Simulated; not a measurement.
**1T-HgBrI monolayer in a perpendicular field**

Aim: how the 1T-HgBrI monolayer screens a field along its normal, and what the field does to its bands. A positive field points along +c.

Main program and level: unnamed code; plane-wave DFT, PBE-D3(BJ), built-in PAW (set soft_1); PAW set soft_1.

## (1) Starting point

The cell holds 3 atoms: 1 I, 1 Hg and 1 Br. Its edges and angles: a = 3.576 Å, b = 3.576 Å, c = 37.047 Å, α = 90.0°, β = 90.0°, γ = 120.0°. Vacuum lies along c.

## (2) Relaxation

The starting cell is a guess, so the in-plane lattice and the atoms are relaxed first, with the slab cut off from its images along the normal.

input.yaml reads:

```yaml
crystal:
  lattice:
    - [3.575914, 0.0, 0.0]
    - [-1.787957, 3.0968323657, 0.0]
    - [0.0, 0.0, 37.0467907673]
  atoms:
    - { symbol: I, position: [0.6666666667, 0.3333333333, 0.4588791538] }
    - { symbol: Hg, position: [0.0, 0.0, 0.5043243863] }
    - { symbol: Br, position: [0.3333333333, 0.6666666667, 0.5411208462] }
  periodic: [true, true, false]
kpoints:
  mp_grid: { grid: [12, 12, 1] }
hamiltonian:
  xc: pbe
  dispersion: d3bj
  pseudopotentials: { kind: paw, paw: { folder: soft_1 } }
scf:
  occupations: { method: fermi_dirac, width: 0.05 }
  convergence: { dr2_threshold: 1.0e-09 }
relax:
  f_tol: 0.004
  max_steps: 90
  cell: {}
output:
  write_potential: true
  write_density: true
  volumetric_format: npy
```

Started as:

```sh
dft run input.yaml --threads 2 --pin off --max-ram 3072MiB --backend cpu --events-out ev --progress --plain --runs-dir out
```

Then come: atoms held, field 0; atoms held, field 0.1 V/Å; single point, field -0.1 V/Å; response, atoms held. Settings of the main run: cutoff 420 eV, 18×18×1 k-mesh, smearing width 0.02585 eV, 1 layers, stack 1T-HgBrI monolayer, PAW set soft 1.

Before running: what should come out for the gap without field; and equivalent conductor thickness, atoms held?

The induced dipole equals that of a perfect conductor 5.20 Å thick, while the outer atoms lie 3.35 Å apart; an out-of-plane ε follows only once a thickness t is chosen, by 1 − 1/ε = 5.20 Å / t. The two faces differ: the vacuum level above lies 0.47 eV higher than the one below. The gap goes from 1.58 eV to 1.57 eV at -0.1 V/Å.

| Quantity | Value |
| --- | --- |
| gap without field | 1.58 eV |
| ionisation energy, upper face | 6.51 eV |
| electron affinity, upper face | 4.93 eV |
| step between the vacuum levels | 0.474 eV |
| equivalent conductor thickness, atoms held | 5.20 Å |

Semilocal functionals give gaps that are too small, and excitons are not included. Spin-orbit coupling is left out, which matters for the bands of elements this heavy.

Measured cost of this study's runs, whether or not they are used above (PBE-D3(BJ), HgIBr, 3 atoms, cutoff 420 eV), all on 2 threads of Arm Neoverse V2, shared host:

| run | k-mesh | runs | wall time |
| --- | --- | --- | --- |
| cell relaxation | 12×12×1 | 1 | 2.4 min |
| SCF, bands and DOS | 18×18×1 | 1 | 25 s |
| SCF and bands | 18×18×1 | 2 | 26 s each |

[Logs are printed without paths, hosts, clocks, repeated set-up lines and the standing remarks that a program may print on its own settings, such as how far it seeks lower states.]

[Hosts, paths, dates, database ids (printed as entryN), source tags and the programs' standing remarks are cut or masked in the printed files.]

[Maps of the electrostatic potential energy from the program leave out the sawtooth potential of an applied field or a dipole correction, so their vacuum need not be flat; planar profiles and work functions include it.]
